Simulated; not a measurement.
# From PBE to G0W0: GeH/GeH/GeH (chair multilayer), part 2 of 3

Aim: the quasiparticle gap of GeH/GeH/GeH (chair multilayer), starting from PBE.

PBE, then G0W0 on it, plane waves, PAW. Known limits of the many-body steps: finite bands, screening cutoff and k mesh; no spin-orbit coupling in G0W0; screening cutoff under 40 eV in some runs.

So far. Step 2 (Relaxing the structure): The program's warnings for this run: xc potential rough in thin density.

## Step 3: The PBE band structure

Levels along a band path and on the mesh show where this functional puts the band edges.

This step: DFT, PBE, plane waves, PAW; PAW set soft_1.

The cell differs from the one that the last finished run ended in (c 59.600 → 50.200 Å).

File input.yaml:

```yaml
crystal:
  lattice:
    - [4.0482442439, 0.0, 0.0]
    - [-2.024122122, 3.505882356, 0.0]
    - [0.0, 0.0, 50.2]
  atoms:
    - { symbol: Ge, position: [0.3333333333, 0.6666666667, 0.4112319098] }
    - { symbol: Ge, position: [0.6666666667, 0.3333333333, 0.3966065444] }
    - { symbol: H, position: [0.3333333333, 0.6666666667, 0.4420384565] }
    - { symbol: H, position: [0.6666666667, 0.3333333333, 0.3657228856] }
    - { symbol: Ge, position: [0.3333333333, 0.6666666667, 0.5072581093] }
    - { symbol: Ge, position: [0.6666666667, 0.3333333333, 0.4927418907] }
    - { symbol: H, position: [0.3333333333, 0.6666666667, 0.5380707984] }
    - { symbol: H, position: [0.6666666667, 0.3333333333, 0.4619292016] }
    - { symbol: Ge, position: [0.3333333333, 0.6666666667, 0.6033934556] }
    - { symbol: Ge, position: [0.6666666667, 0.3333333333, 0.5887680902] }
    - { symbol: H, position: [0.3333333333, 0.6666666667, 0.6342771144] }
    - { symbol: H, position: [0.6666666667, 0.3333333333, 0.5579615435] }
  periodic: [true, true, false]
kpoints:
  mp_grid: { grid: [6, 6, 1] }
  band_path:
    path:
      - [0, 0, 0]
      - [0.5, 0, 0]
      - [0.3333333333333, 0.3333333333333, 0]
      - [0, 0, 0]
    npoints: 10
hamiltonian:
  xc: pbe
  pseudopotentials: { kind: paw, paw: { folder: soft_1 } }
scf:
  occupations: { method: fermi_dirac, width: 0.02 }
  n_extra_bands: 8
output:
  eigenvalues: true
  forces: true
  stress: true
  write_density: true
  write_potential: true
  elf: true
  volumetric_format: npy
```

Run with:

```sh
$ dft run input.yaml --threads 4 --pin off --max-ram 17510MiB --backend cpu --events-out ev --progress --plain --runs-dir out
```

Numbers of over 12 decimals in the logs are rounded to 6 here.

The program printed:

```text
[...]
Crystal: 12 atoms, lattice volume = 712.472 Å³
Basis set: ecut = 420 eV, 13979 PW (Γ), exchange–correlation on 60×60×720 points (8 copies of the dense FFT grid, shifted against one another)
Bands: 53, of which v1, the nominal top of the filled ones, is band 45 counted from 1 (44 counted from 0)
Symmetry: 12 space group operations
[...]
k-points: 7 of 36
[...]
SCF iter   1: F=—  HF=-25865.183680 eV  |F-HF|=—  |Δ(HF+E_count)|=         —  Δρ=3.00e-2  dr2=5.23e0  ethr=3.10e-3  ⟨swp⟩=10.3  Hψ=1676  notcnv=0
[...]
SCF iter   9: F=-25863.822727 eV  HF=-25863.822727 eV  |F-HF|=2.18e-8  |Δ(HF+E_count)|=   2.69e-7  Δρ=1.55e-6  dr2=1.51e-8  ethr=1.11e-10  ⟨swp⟩=25.1  Hψ=3558  notcnv=0
SCF 1 converged in 9 iterations: F = -25863.822727 eV  dr2 = 1.51e-8
[...]
NSCF: frozen V_eff on 31 k-points
[...]
SCF converged after 9 iterations
Free energy (F): -25863.822727 eV
[...]
Internal energy: -25863.822727 eV  (E = F + TS)
E sigma→0 (E₀):  -25863.822727 eV
Fermi energy:    -4.427072 eV
[...]
--- Forces (eV/Å), atoms counted from 1 ---
  atom   1  Ge     0.00000000     0.00000000    -0.05280503
  atom   2  Ge    -0.00000000    -0.00000000    -0.05295092
  atom   3  H     -0.00000000     0.00000000    -0.00906537
  atom   4  H      0.00000000     0.00000000    -0.01410620
  atom   5  Ge     0.00000000     0.00000000    -0.00981313
  atom   6  Ge    -0.00000000    -0.00000000     0.00981313
  atom   7  H      0.00000000    -0.00000000    -0.00724043
  atom   8  H      0.00000000     0.00000000     0.00724043
  atom   9  Ge     0.00000000     0.00000000     0.05295092
  atom  10  Ge    -0.00000000    -0.00000000     0.05280503
  atom  11  H     -0.00000000    -0.00000000     0.01410620
  atom  12  H      0.00000000     0.00000000     0.00906537
  max |Σ_I F_I| component: 8.89e-18 eV/Å
--- 2D stress c σ (N/m, compression-positive) ---
        1.662452       0.000000       0.000000
        0.000000       1.662452       0.000000
        0.000000       0.000000       0.000000
  P = ½ c Tr σ = 1.6625 N/m
--- Band table (eV; the first three rows and the last of 7) ---
  k-point 0: bands = [... 41 lower, -4.9178, -4.9178, -4.8878, -4.8878, -3.9845, -3.7263, -3.6268, -0.9534, ... 4 higher]
  k-point 1: bands = [... 41 lower, -6.5037, -5.4921, -5.4355, -5.4017, -2.5695, -2.4790, -2.3627, -1.0398 (-1.0398°), ... 4 higher]
  k-point 2: bands = [... 41 lower, -7.2602, -6.2127, -6.1528, -6.1162, -3.0231, -2.8011, -2.6493, -1.2328, ... 4 higher]
  k-point 6: bands = [... 41 lower, -8.0063, -8.0063, -7.6049, -7.6049, -1.3107, -1.1356, -1.1356, -0.6680, ... 4 higher]
  ° read free of the cell's end (the report's vacuum.weakly_bound_levels)
```

It took 4.8 s on 4 threads of AMD EPYC 9R45, shared host; peak memory 1.6 GiB.

Reading the cycles: dr2 is the Hartree energy of the density residual (eV), the measure of convergence; HF is the Harris–Foulkes estimate of the energy, which meets the free energy F at convergence.

This step gave:

```
filled bands                    : 45
gap                             : 0.9033 eV
valence top at                  : Γ
conduction bottom at            : Γ
least direct gap                : 0.9033 eV
cell height                     : 50.20 Å
thickness between outer atoms   : 13.48 Å
ionisation potential (top face) : 4.888 eV
electron affinity (top face)    : 3.985 eV
```

Over mesh and path the gap is 0.903 eV, direct, at k = Γ. The program's warnings for this run: xc potential rough in thin density.

Electronic bands along the path, in eV, zero at the top of the highest nominally filled band:

```
  point  band 42  band 43  band 44  band 45  band 46  band 47  band 48  band 49
      Γ    -0.03    -0.03     0.00     0.00     0.90     1.16     1.26     3.93
halfway    -2.07    -1.00    -0.94    -0.91     2.11     2.28     2.46     3.83
      M    -2.64    -1.61    -1.54    -1.51     1.80     1.86     1.96     3.52
halfway    -2.67    -2.49    -2.47    -2.41     3.21     3.33     3.63     3.76
      K    -3.12    -3.12    -2.72    -2.72     3.58     3.75     3.75     4.22
halfway    -2.28    -1.68    -1.59    -1.53     3.58     3.58     3.70     3.73
      Γ    -0.03    -0.03     0.00     0.00     0.90     1.16     1.26     3.93
```

Electrostatic potential energy in the ca plane at fractional y = 0.333, with atoms of Ge and H within 0.2 Å of it. With pseudopotentials it is smooth inside the atoms' cores, unlike the true potential.

Values in eV, 6 rows by 16 columns, each cell a mean:
```
  0   0   0   0   0   0   0  -2 -12 -12  -2  -1  -3 -14 -10  -2
  0   0   0   0   0   0  -1 -17 -23 -23  -4  -4 -18 -24 -20  -2
  0   0   0   0   0   0  -1 -12 -22 -22  -3  -3 -12 -24 -19  -2
  0   0   0   0   0   0   0  -1  -8  -8  -2  -1  -2  -9  -7  -2
  0   0   0   0   0   0   0   0  -2  -6  -3  -1  -1  -3  -6  -3
  0   0   0   0   0   0   0  -1  -2  -5  -3  -1  -1  -3  -5  -2
```
Columns run along c (16.0 Å, from fractional 0.22 to 0.54 of the cell; values clipped at the 3rd and 97th percentile), rows up along a (4.0 Å). Atoms in or near the plane, at fractional coordinates: Ge at (0.40, 0.67), H at (0.37, 0.67), Ge at (0.49, 0.67), H at (0.46, 0.67).

ELF in the ca plane at fractional y = 0.333, with atoms of Ge and H within 0.2 Å of it. It is the smooth field of the valence electrons, not physical close to the nuclei.

Values in units of 1e-1, 6 rows by 16 columns, each cell a mean:
```
0.0 0.0 0.0 0.0 0.0 2.3 7.9 7.6 4.3 5.7 2.6 1.7 6.0 4.3 5.8 1.7
0.0 0.0 0.0 0.0 0.2 5.9 9.9 9.8 3.9 3.4 2.4 5.4 9.4 3.3 3.6 1.7
0.0 0.0 0.0 0.0 0.2 5.2 9.8 9.7 3.9 3.7 2.5 4.7 9.1 3.2 4.1 1.7
0.0 0.0 0.0 0.0 0.0 1.2 5.7 5.5 4.1 6.3 2.6 0.9 3.8 4.5 6.2 1.8
0.0 0.0 0.0 0.0 0.0 0.0 0.1 0.3 2.6 5.0 3.0 2.0 0.3 3.4 4.8 2.9
0.0 0.0 0.0 0.0 0.0 0.0 0.6 0.8 3.1 5.6 2.8 1.4 0.5 3.9 5.3 2.5
```
Columns run along c (16.0 Å, from fractional 0.22 to 0.54 of the cell), rows up along a (4.0 Å). Atoms in or near the plane, at fractional coordinates: Ge at (0.40, 0.67), H at (0.37, 0.67), Ge at (0.49, 0.67), H at (0.46, 0.67).

## Step 4: The quasiparticle correction

G0W0 replaces the xc potential by a self-energy built once from the orbitals of the start. Levels are corrected in the window of bands that the input names, at points of the mesh.

This step: G0W0 on PBE, plane waves, PAW; PAW set soft_1.

input.yaml, the sections that differ from step 3:

```yaml
kpoints:
  mp_grid: { grid: [3, 3, 1] }
scf:
  occupations: { method: fixed }
  convergence: { dr2_threshold: 1.0e-10 }
gw:
  n_empty_bands: 571
  ecut_chi: 50.0
  qp_bands: [v4, c4]
  qp_kpoints: band_edges
  screening: { model: contour_deformation }
# crystal, hamiltonian: as in step 3
# output: removed
```

The program printed:

```text
[...]
Crystal: 12 atoms, lattice volume = 712.472 Å³
Basis set: ecut = 420 eV, 13979 PW (Γ)
Bands: 57, of which v1, the nominal top of the filled ones, is band 45 counted from 1 (44 counted from 0)
Symmetry: 12 space group operations
[...]
k-points: 3 of 9
[...]
SCF iter   1: F=—  HF=-25864.166541 eV  |F-HF|=—  |Δ(HF+E_count)|=         —  Δρ=3.06e-2  dr2=5.49e0  ethr=3.10e-3  ⟨swp⟩=6.0  Hψ=624  notcnv=0  defer=27
[...]
SCF iter  12: F=-25862.763397 eV  HF=-25862.763397 eV  |F-HF|=1.16e-10  |Δ(HF+E_count)|=  2.36e-10  Δρ=3.41e-8  dr2=1.05e-11  ethr=1.00e-12  ⟨swp⟩=16.3  Hψ=963  notcnv=0
SCF 1 converged in 12 iterations: F = -25862.763397 eV  dr2 = 1.05e-11
[...]
G₀W₀ screening: q 1/3
[... further progress lines ...]
[...]
SCF converged after 12 iterations
Free energy (F): -25862.763397 eV
[...]
Internal energy: -25862.763397 eV  (E = F + TS)
E sigma→0 (E₀):  -25862.763397 eV
Fermi energy:    -4.806569 eV
[...]
--- Band table (eV) ---
  k-point 0: bands = [... 41 lower, -4.8362, -4.8362, -4.8066, -4.8066, -3.9251, -3.6697, -3.5745, -0.9259 (-0.9259°), ... 8 higher]
  k-point 1: bands = [... 41 lower, -7.2043, -6.1371, -6.0753, -6.0390, -2.9532, -2.7306, -2.5793, -1.1838, ... 8 higher]
  k-point 2: bands = [... 41 lower, -7.9511, -7.9511, -7.5489, -7.5489, -1.2544, -1.0855, -1.0855, -0.6108, ... 8 higher]
  ° read free of the cell's end (the report's vacuum.weakly_bound_levels)
--- G₀W₀: contour deformation, 7 samples at zero and on the imaginary axis and 1 off it, 9 q-points, 571 empty bands' worth ---
  eigenvalues of the whole cell's RPA ε∞ on this k-mesh (on a slab, of 1 + 4πα/V) = 1.2140, 22.9832, 22.9832; static W/v taken at q = 0 is 0.144253
  bands read: the sum over 616 bands ends inside a degenerate multiplet in 2 slots, whose members it reads at an even weight; the widest, k=0: bands 616 to 617 (counted from 1) at 1/2 each
  gw.qp_kpoints: band_edges: 2 of 3 stored k-points solved, in 1 pass; an edge of the gap read off the rows below is read off those points alone
    valence top: of the k-points left out ik 2 came nearest to being solved in a further pass, in band 44 (counted from 1, as in the quasiparticle table): it holds the edge there only if its correction is more favourable than any solved in that band by at least 2.742 eV; those differ by 0.080 eV
    conduction bottom: of the k-points left out ik 2 came nearest to being solved in a further pass, in band 46 (counted from 1, as in the quasiparticle table): it holds the edge there only if its correction is more favourable than any solved in that band by at least 2.325 eV; those differ by 0.346 eV
    ik  band        ε_KS         Σx   Σc(E_QP)       V_xc       Z   E_QP_lin       E_QP  E_QP is
     0    42     -4.8362   -15.8981     1.8938   -13.8873  0.7000    -4.9539    -4.9532  root
     0    43     -4.8362   -15.8981     1.8938   -13.8873  0.7000    -4.9539    -4.9532  root
     0    44     -4.8066   -15.9395     1.8819   -13.9510  0.7044    -4.9138    -4.9132  root
     0    45     -4.8066   -15.9395     1.8819   -13.9510  0.7044    -4.9138    -4.9132  root
     0    46     -3.9251   -10.2392    -3.7260   -14.4942  0.7157    -3.3787    -3.3961  root
     0    47     -3.6697    -9.8818    -3.7723   -14.1454  0.7021    -3.1585    -3.1783  root
     0    48     -3.5745    -9.3540    -3.7770   -13.5180  0.7045    -3.1758    -3.1875  root
     0    49     -0.9259    -3.2565    -2.7513    -6.1145  0.7572    -0.8186    -0.8192  root
     1    42     -7.2043   -16.1054     2.7627   -13.0001  0.6878    -7.5512    -7.5468  root
     1    43     -6.1371   -15.3498     2.1710   -12.9871  0.6930    -6.3310    -6.3288  root
     1    44     -6.0753   -15.3959     2.1514   -13.0579  0.6894    -6.2640    -6.2619  root
     1    45     -6.0390   -15.4456     2.1368   -13.1332  0.6942    -6.2164    -6.2146  root
     1    46     -2.9532    -7.3722    -3.8122   -11.3677  0.7196    -2.7682    -2.7700  root
     1    47     -2.7306    -7.5326    -3.8866   -11.6395  0.7059    -2.5072    -2.5103  root
     1    48     -2.5793    -7.7766    -3.9823   -11.9920  0.7009    -2.3422    -2.3463  root
     1    49     -1.1838    -5.9199    -3.7850    -9.9098  0.7274    -0.9769    -0.9790  root
```

The job ended after 35 s (4 threads; peak memory 4.4 GiB; 2.2 min of CPU time).

This step gave:

- bands summed: 616
- plane waves in the screening matrix: 591
- q-points in the mesh: 9
- G0W0 gap over the corrected points: 1.517 eV
- k of the valence top: 0, 0, 0
- k of the conduction bottom: 0, 0, 0
- starting gap on the mesh: 0.8815 eV
- Z at the valence top: 0.7044
- Z at the conduction bottom: 0.7157
- least direct G0W0 gap over the corrected points: 1.517 eV

Over 2 of 3 irreducible mesh points the G0W0 gap is 1.517 eV, direct, at k = Γ. The PBE gap of this run on the mesh is 0.881 eV. The two states that bound the G0W0 gap lie that far apart at the start, so the correction of the gap is 1.517 − 0.881 = +0.636 eV. The start of this run differs from the step before in mesh (6×6×1 and 3×3×1).

Labels follow the order of the start: v1 is the top filled band, c1 the lowest empty one; levels that stay degenerate share a row, the window can cut a multiplet, doubted levels are not marked in this list, bands outside the window were not corrected, and the list may be a part of the corrected levels. Levels before and after the correction, in eV, zero at the valence-band top of each column:

```
           conduction bottom  valence top
Kohn-Sham               0.88         0.00
     G0W0               1.52         0.00
```

```
             level  occupation  energy (eV)
Kohn-Sham  Γ v4-v3           2       -0.030
Kohn-Sham  Γ v2-v1           2        0.000
Kohn-Sham     Γ c1           0        0.881
Kohn-Sham     Γ c2           0        1.137
Kohn-Sham     Γ c3           0        1.232
Kohn-Sham     Γ c4           0        3.881
     G0W0  Γ v4-v3           2       -0.040
     G0W0  Γ v2-v1           2        0.000
     G0W0     Γ c1           0        1.517
     G0W0     Γ c2           0        1.735
     G0W0     Γ c3           0        1.726
     G0W0     Γ c4           0        4.094
```

The parts of the quasiparticle energy for the two states that bound the G0W0 gap, in eV on the run's own scale (QP = start + Σx + Σc − Vxc, with Σc at the quasiparticle energy):

```
             edge  k  band   start       Σx      Σc      Vxc      Z      QP
      valence top  Γ    44  −4.807  −15.940   1.882  −13.951  0.704  −4.913
conduction bottom  Γ    46  −3.925  −10.239  −3.726  −14.494  0.716  −3.396
```

[end of part 2 of 3]

[Paths, hosts, dates, memory and timing lines, banners, echoed tables and standing remarks are left out of the program output.]

[Logs are printed without paths, hosts, clocks, repeated set-up lines and the standing remarks that a program may print on its own settings, such as how far it seeks lower states.]

[Runs of the session that timed out or met a known fault of the program may be left out.]

[Cells called generated may have been cut or substituted from an entry of the Crystallography Open Database or the Materials Project.]

[Hosts, paths, dates, database ids (printed as entryN), source tags and the programs' standing remarks are cut or masked in the printed files.]
